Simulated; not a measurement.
# W(110) / 4 layers Mo(110) / W(110): conductance against the functional

Aim: how far does the functional move the conductance of W(110) / 4 layers Mo(110) / W(110), and what does each rung cost?

Calculated with an electronic-structure code; plane-wave DFT, LDA, PAW files; ballistic transport by layer matching (Landauer), zero bias, in the first sound run; inputs show where later runs differ.

## Step 1: The structure

The cell holds 12 atoms: 8 W and 4 Mo. Its edges and angles: a = 2.741 Å, b = 2.741 Å, c = 26.704 Å, α = 90.0°, β = 90.0°, γ = 109.5°. It derives from W and Mo. Regions: lead, 8 atoms (8 W); films, 4 atoms (4 Mo). The structure is stacked along c, and the current runs across the ab planes.

## Step 2: Rung 1

This rung of a ladder sets the functional to lda, with a cutoff of 420 eV. Energies from -0.27 to 0.27 eV in steps of 0.036 eV cover the slope of the Fermi function at 300 K, so the program can form a conductance.

Input file input.yaml:

```yaml
crystal:
  lattice:
    - [1.5824, -2.2378515411, 0.0]
    - [1.5824, 2.2378515411, 0.0]
    - [0.0, 0.0, 26.7040283855]
  atoms:
    - { symbol: W, position: [0.0, 0.0, 0.0419010104] }
    - { symbol: W, position: [0.5, 0.5, 0.1257030311] }
    - { symbol: W, position: [0.0, 0.0, 0.2095050519] }
    - { symbol: W, position: [0.5, 0.5, 0.2933070727] }
    - { symbol: Mo, position: [0.0, 0.0, 0.3764060623] }
    - { symbol: Mo, position: [0.5, 0.5, 0.4588020208] }
    - { symbol: Mo, position: [0.0, 0.0, 0.5411979792] }
    - { symbol: Mo, position: [0.5, 0.5, 0.6235939377] }
    - { symbol: W, position: [0.0, 0.0, 0.7066929273] }
    - { symbol: W, position: [0.5, 0.5, 0.7904949481] }
    - { symbol: W, position: [0.0, 0.0, 0.8742969689] }
    - { symbol: W, position: [0.5, 0.5, 0.9580989896] }
kpoints:
  mp_grid: { grid: [12, 12, 1] }
hamiltonian:
  xc: lda
scf:
  occupations: { method: fermi_dirac, width: 0.1 }
output:
  transmission:
    leads: [[0, 1]]
    kmesh: [18, 18]
    e_range: [-0.27, 0.27]
    de: 0.036
```

Run with:

```sh
$ dft run input.yaml --threads 4 --pin off --max-ram 8192MiB --backend cpu --events-out ev --progress --plain --runs-dir out
```

Numbers of over 12 decimals in the logs are rounded to 6 here.

What it wrote:

```text
Engine: dft, aarch64-unknown-linux-gnu
Pseudopotentials: kind: paw
Pseudopotential: W, paw, valence charge 14, recommended cutoff 420 eV (normal), W.paw
Pseudopotential: Mo, paw, valence charge 14, recommended cutoff 420 eV (normal), Mo.paw
Functional definition: SPW92
  exchange = slater_x
  correlation = pw_c
Crystal: 12 atoms, lattice volume = 189.127 Å³
Basis set: ecut = 420 eV, 3755 PW (Γ)
Bands: 101, of which v1, the nominal top of the filled ones, is band 84 counted from 1 (83 counted from 0)
Symmetry: 8 space group operations
Space group: Cmme (ITA 67), of the structure as read, at distance tolerance 5.7e-5 Å
k-points: 43 of 144
Non-local potential: W, projectors of the file, l = 0: 3, l = 1: 2, l = 2: 2, l = 3: 1
Non-local potential: Mo, projectors of the file, l = 0: 3, l = 1: 2, l = 2: 2, l = 3: 1
PAW form: soft (Blöchl's): semilocal exchange-correlation on the pseudo side does not see the compensation charge
PAW frozen core: W, regenerated for the run's functional, and the local potential with it (the file was generated under x = pbe(κ = 0.804, μ = 0.219515), c = pbe(β = 0.066725))
PAW frozen core: Mo, regenerated for the run's functional, and the local potential with it (the file was generated under x = pbe(κ = 0.804, μ = 0.219515), c = pbe(β = 0.066725))
PAW one-centre angular grid: W, 590 points (default); XC on 64 Gauss nodes
PAW one-centre angular grid: Mo, 590 points (default); XC on 64 Gauss nodes
Initial density: superposition of atomic densities (neutral atoms: chi_scale 0, normalization atom), corrected by the library's trained network
Initial wavefunctions: pseudopotential atomic-orbital guess
Functional: x = slater, c = lda
SCF iter   1: F=—  HF=-100410.199586 eV  |F-HF|=—  |Δ(HF+E_count)|=         —  Δρ=6.66e-3  dr2=1.93e-1  ethr=1.77e-3  ⟨swp⟩=4.3  Hψ=16038  notcnv=0
preconditioner: auto → Kerker (q_TF=auto, 2.675 Å⁻¹)  [metal: Δε(μ)=0.023 eV  Ē_g=4.888 eV  σ=0.100 eV  W_gap=0.06  n_scr=58 (ndim 8)  ℏωp=22.9 eV  f_vac=0.000  D(μ)=5.53/eV (n_scr^D=18)]
SCF iter   2: F=—  HF=-100410.187474 eV  |F-HF|=—  |Δ(HF+E_count)|=   1.21e-2  Δρ=3.77e-3  dr2=5.71e-2  ethr=1.15e-4  ⟨swp⟩=1.0  Hψ=5031  notcnv=0
SCF iter   3: F=—  HF=-100410.182468 eV  |F-HF|=—  |Δ(HF+E_count)|=   5.01e-3  Δρ=3.51e-4  dr2=1.46e-3  ethr=3.40e-5  ⟨swp⟩=1.6  Hψ=4560  notcnv=0
SCF iter   4: F=—  HF=-100410.182411 eV  |F-HF|=—  |Δ(HF+E_count)|=   5.67e-5  Δρ=6.84e-5  dr2=2.89e-4  ethr=8.69e-7  ⟨swp⟩=1.6  Hψ=4709  notcnv=0
SCF iter   5: F=—  HF=-100410.182407 eV  |F-HF|=—  |Δ(HF+E_count)|=   4.12e-6  Δρ=2.99e-5  dr2=2.00e-5  ethr=1.72e-7  ⟨swp⟩=1.1  Hψ=4333  notcnv=0
SCF iter   6: F=—  HF=-100410.182555 eV  |F-HF|=—  |Δ(HF+E_count)|=   1.48e-4  Δρ=7.93e-6  dr2=3.69e-7  ethr=1.19e-8  ⟨swp⟩=1.8  Hψ=4850  notcnv=0
SCF iter   7: F=-100410.182555 eV  HF=-100410.182555 eV  |F-HF|=6.17e-9  |Δ(HF+E_count)|=   2.35e-8  Δρ=1.19e-6  dr2=7.26e-9  ethr=5.95e-11  ⟨swp⟩=5.2  Hψ=10712  notcnv=0
SCF 1 converged in 7 iterations: F = -100410.182555 eV  dr2 = 7.26e-9
  greatest PAW one-centre occupation: 1.000 electrons in one spin orbital (limit 2), on the W atom at site 8 (counted from 0), in its partial waves of l = 0
transmission: 439 of 4368 steps passed
transmission: 874 of 4368 steps passed
[...]
transmission: 4368 of 4368 steps passed
SCF converged after 7 iterations
Free energy (F): -100410.182555 eV
Harris-Foulkes:  -100410.182555 eV  (|F-HF|=6.17e-9)
Internal energy: -100409.990240 eV  (E = F + TS)
E sigma→0 (E₀):  -100410.086398 eV
Entropy (-TS):   -0.192314 eV (-16.026 meV/atom)
Fermi energy:    21.810369 eV
--- Per-component energies (eV) ---
  E_band       = -915.697331
  E_kinetic    = 5369.722212
  E_local      = -8014.215940  (includes V_loc(G=0)·N_el)
  E_nonlocal   = 640.500576
  E_hartree    = 2772.978302
  E_xc         = -2850.896004
  E_vxc        = -2827.293044  (∫ρ·V_xc dr)
  E_paw        = -78834.123769  (= ΣΔE_a)
  E_vpaw       = -1630.369869  (= ΣTr[D̂ρ^β])
  E_aug_tail   = -0.000369  (compensation charges beyond the density's cutoff)
  E_ewald      = -19498.111736
  E_core_change = 4.156488  (= ΣΔE_core)
  E_smearing   = -0.192314  (= −TS)
  E_closure    = 0.000000  (closes the sum)
  Σ components = -100410.182555   (vs F -100410.182555, Δ=0.00e0)
--- Band table (eV; the first three rows and the last of 43) ---
  k-point 0: bands = [... 80 lower, 20.6375, 20.6681, 20.7705, 20.8021, 21.6533, 21.7413, 21.9980, 22.0192, ... 13 higher]
  k-point 1: bands = [... 80 lower, 20.4414, 20.7880, 21.0534, 21.0752, 21.4730, 21.4968, 21.9943, 22.0622, ... 13 higher]
  k-point 2: bands = [... 80 lower, 20.2729, 20.5751, 20.5860, 21.1513, 21.4929, 21.7516, 21.7546, 22.6038, ... 13 higher]
  k-point 42: bands = [... 80 lower, 22.1299, 22.1504, 22.9090, 23.0210, 23.0988, 23.1492, 23.2218, 23.3116, ... 13 higher]
--- Transmission ---
  basis      : 63 plane waves across, 48 finite elements along
  points     : 91, standing for a mesh of 18 x 18
  filling    : by the input's occupations and mesh, since the crystals that have channels conduct as metals do. If one of these is a semiconductor, that mesh has misplaced its level
  energies   : 16 from -0.270000 to 0.270000 eV about the Fermi level, 0.036000 eV apart; the leads are filled to 0.000000 eV, and channels, transmission and decay are at 0.018000 eV
  crystal 0  : W1, at the sites [0, 1], period 2.2379 Å, over 17.90 Å; its Hamiltonian steps by up to 1.1 meV
    offset         : up to 0.0000 Å between an atom of the period and one for which it stands
    filled         : 28.8 meV under the level at which it is neutral
    channels       : 9.506173e-1 a spin
    conductance    : 9.9633e14 S/m² at 300 K; may be off by some 0.0 % by where its bands' edges are placed, 18.6 % from the k-mesh, 2.5 % from the distance to neutral
    slowest decay  : 0.0558 /Å at (-0.4444, 0.2222)
  junction   : crystal 0 to crystal 0, 0.70 to 25.16 Å
    transmission   : 7.972112e-1 a spin
    conductance    : 8.4620e14 S/m² at 300 K (7.5238e14 on every other point, 8.4796e14 on every other energy)
    error estimate : 0.2 % from the energy spacing and 0.0 % from band edges of the leads and from resonances (wavevectors taken as independent; lower de), 16.4 % from the k-mesh, 0.4 % from the steps of its leads' Hamiltonians or their offsets (lay more layers), 2.1 % from the distance to neutral
    resistance     : 1.7804e-4 Ω µm² beyond half of each lead's own
```

Elapsed: 51 s, on 4 threads of Arm Neoverse V1, shared host; peak memory 1 GiB; 3 min of CPU time.

Numbers from this step:

```yaml
free_energy: -100410.1826 eV
energy_at_zero_smearing: -100410.0864 eV
fermi_energy: 21.81 eV
cell_area: 7.082 Å²
step_of_the_lead_s_potential: 1.1 meV
ballistic_conductance_of_the_lead: 9.96e14 S/m²
estimated_errors_of_the_lead_s_conductance: 0, 18.6, 2.5 % (band edges, k-mesh, distance from neutral)
lead_conductance_per_cell: 0.9107 G₀
conductance_of_the_junction: 8.46e14 S/m²
junction_conductance_per_cell: 0.7735 G₀
estimated_errors_of_the_junction_s_conductance: 0.2, 0, 16.4, 0.4, 2.1 % (energy step, band edges, k-mesh, leads' steps, distance from neutral)
area_resistance_that_the_stack_adds_contact_term_taken_off_spin_by_spin: 0.1780 fΩ m²
```

Per spin. Transmission, zone mean against energy, zero at the Fermi level:

| energy (eV) | transmission, zone mean |
| --- | --- |
| -0.270 | 0.662 |
| -0.234 | 0.670 |
| -0.198 | 0.696 |
| -0.162 | 0.689 |
| -0.126 | 0.699 |
| -0.090 | 0.715 |
| -0.054 | 0.738 |
| -0.018 | 0.761 |
| 0.018 | 0.797 |
| 0.054 | 0.803 |
| 0.090 | 0.802 |
| 0.126 | 0.840 |
| 0.162 | 0.835 |
| 0.198 | 0.836 |
| 0.234 | 0.846 |
| 0.270 | 0.871 |

Per spin. Table of open channels, zone mean, lead by energy, zero at the Fermi level:

```
energy (eV)  open channels, zone mean, lead
     -0.270                           0.741
     -0.234                           0.802
     -0.198                           0.815
     -0.162                           0.827
     -0.126                           0.809
     -0.090                           0.802
     -0.054                           0.852
     -0.018                           0.901
      0.018                           0.951
      0.054                           0.944
      0.090                           0.957
      0.126                           0.981
      0.162                           0.957
      0.198                           0.926
      0.234                           0.963
      0.270                           0.975
```

Transmission over k1 and k2. At -0.0180 eV from the Fermi level (the log's summary may quote the solved energy on the other side of it).

Ten even steps from '0' (0.00) to '9' (2.95):
```
653340000660002335
333340000000003333
333372000000203333
344776600002332332
000266630002333000
000066993333433200
000003933323322000
600000336662300006
660000336663300006
660000326663300000
000022332333930000
000233433339966000
000033320003666200
323323320000667744
333330200000027333
333330000000004333
653320006600004335
663330006660003336
```
Columns: k1 (b1) from -0.5 to 0.444; rows upwards: k2 (b2) from -0.5 to 0.444.

The lead's potential steps by 1.1 meV from period to period, small in itself. The program estimates the junction's conductance to 16 % from the k-mesh, 2.1 % from the leads' distance from neutral and 0.4 % from their steps.

By hand: 1/G − 1/G_lead = 1/0.8462 − 1/0.9963 = 0.178 fΩ m² with G in 10¹⁵ S/m².

## Step 3: Rung 2

This rung of a ladder sets the functional to pbesol, with a cutoff of 420 eV.

This step: plane-wave DFT, PBEsol, PAW files; ballistic transport by layer matching (Landauer), zero bias.

Edit input.yaml of step 2 so:

```diff
@@ -21,3 +21,3 @@
 hamiltonian:
-  xc: lda
+  xc: pbesol
 scf:
```

What it wrote:

```text
[...]
Crystal: 12 atoms, lattice volume = 189.127 Å³
Basis set: ecut = 420 eV, 3755 PW (Γ)
Bands: 101, of which v1, the nominal top of the filled ones, is band 84 counted from 1 (83 counted from 0)
Symmetry: 8 space group operations
[...]
k-points: 43 of 144
[...]
--- Transmission ---
  basis      : 63 plane waves across, 48 finite elements along
  points     : 91, standing for a mesh of 18 x 18
[...]
filled         : 36.1 meV under the level at which it is neutral
    channels       : 9.135802e-1 a spin
[...]
slowest decay  : 0.0178 /Å at (0.5000, 0.2222)
  junction   : crystal 0 to crystal 0, 0.70 to 25.16 Å
    transmission   : 7.691581e-1 a spin
[...]
resistance     : 1.9538e-4 Ω µm² beyond half of each lead's own
[key lines of the parts left out:]
SCF converged after 7 iterations
Free energy (F): -101642.508479 eV
Fermi energy:    21.980290 eV
```

Wall time 52 s (4 threads); peak memory 1 GiB; 3 min of CPU time.

Numbers from this step:

```yaml
free_energy: -101642.5085 eV
energy_at_zero_smearing: -101642.4140 eV
fermi_energy: 21.98 eV
step_of_the_lead_s_potential: 0.9 meV
ballistic_conductance_of_the_lead: 9.79e14 S/m²
estimated_errors_of_the_lead_s_conductance: 0, 19.4, 3.3 % (band edges, k-mesh, distance from neutral)
lead_conductance_per_cell: 0.8949 G₀
conductance_of_the_junction: 8.22e14 S/m²
junction_conductance_per_cell: 0.7513 G₀
estimated_errors_of_the_junction_s_conductance: 0.1, 0, 17.2, 0.3, 2.6 % (energy step, band edges, k-mesh, leads' steps, distance from neutral)
area_resistance_that_the_stack_adds_contact_term_taken_off_spin_by_spin: 0.1954 fΩ m²
```

The conductance of the junction is 8.2e14 S/m², 2.9 % under the 8.5e14 S/m² of the last finished run, within the error estimates, leads' steps apart, of 16 and 17 %.

## Step 4: Rung 3

This rung of a ladder sets the functional to pbe, with a cutoff of 420 eV.

This step: plane-wave DFT, PBE, PAW files; ballistic transport by layer matching (Landauer), zero bias.

Edit input.yaml of step 3 so:

```diff
@@ -21,3 +21,3 @@
 hamiltonian:
-  xc: pbesol
+  xc: pbe
 scf:
```

What it wrote:

```text
[...]
Crystal: 12 atoms, lattice volume = 189.127 Å³
Basis set: ecut = 420 eV, 3755 PW (Γ)
Bands: 101, of which v1, the nominal top of the filled ones, is band 84 counted from 1 (83 counted from 0)
Symmetry: 8 space group operations
[...]
k-points: 43 of 144
[...]
--- Transmission ---
  basis      : 63 plane waves across, 48 finite elements along
  points     : 91, standing for a mesh of 18 x 18
[...]
filled         : 37.4 meV under the level at which it is neutral
    channels       : 9.135802e-1 a spin
[...]
slowest decay  : 0.0277 /Å at (0.5000, 0.2222)
  junction   : crystal 0 to crystal 0, 0.70 to 25.16 Å
    transmission   : 7.605377e-1 a spin
[...]
resistance     : 2.0388e-4 Ω µm² beyond half of each lead's own
[key lines of the parts left out:]
SCF converged after 7 iterations
Free energy (F): -102902.751620 eV
Fermi energy:    22.144543 eV
```

Wall time 52 s (4 threads); peak memory 1 GiB.

This step gave:

```yaml
free_energy: -102902.7516 eV
energy_at_zero_smearing: -102902.6581 eV
fermi_energy: 22.14 eV
ballistic_conductance_of_the_lead: 9.72e14 S/m²
estimated_errors_of_the_lead_s_conductance: 0, 19.7, 3.1 % (band edges, k-mesh, distance from neutral)
lead_conductance_per_cell: 0.8889 G₀
conductance_of_the_junction: 8.12e14 S/m²
junction_conductance_per_cell: 0.7420 G₀
estimated_errors_of_the_junction_s_conductance: 0, 0.1, 17.3, 0.4, 2.5 % (energy step, band edges, k-mesh, leads' steps, distance from neutral)
area_resistance_that_the_stack_adds_contact_term_taken_off_spin_by_spin: 0.2039 fΩ m²
```

Per spin. Transmission, zone mean against energy, zero at the Fermi level:

| energy (eV) | transmission, zone mean |
| --- | --- |
| -0.270 | 0.628 |
| -0.234 | 0.608 |
| -0.198 | 0.620 |
| -0.162 | 0.652 |
| -0.126 | 0.668 |
| -0.090 | 0.695 |
| -0.054 | 0.711 |
| -0.018 | 0.722 |
| 0.018 | 0.761 |
| 0.054 | 0.780 |
| 0.090 | 0.770 |
| 0.126 | 0.795 |
| 0.162 | 0.805 |
| 0.198 | 0.810 |
| 0.234 | 0.798 |
| 0.270 | 0.814 |

The conductance of the junction is 8.1e14 S/m², 1.2 % under the 8.2e14 S/m² of the last finished run, within the error estimates, leads' steps apart, of 17 and 17 %.

(Part 1 of 2 ends here.)

[Logs are printed without paths, hosts, clocks, repeated set-up lines and the standing remarks that a program may print on its own settings, such as how far it seeks lower states.]

[Hosts, paths, dates, database ids (printed as entryN), source tags and the programs' standing remarks are cut or masked in the printed files.]
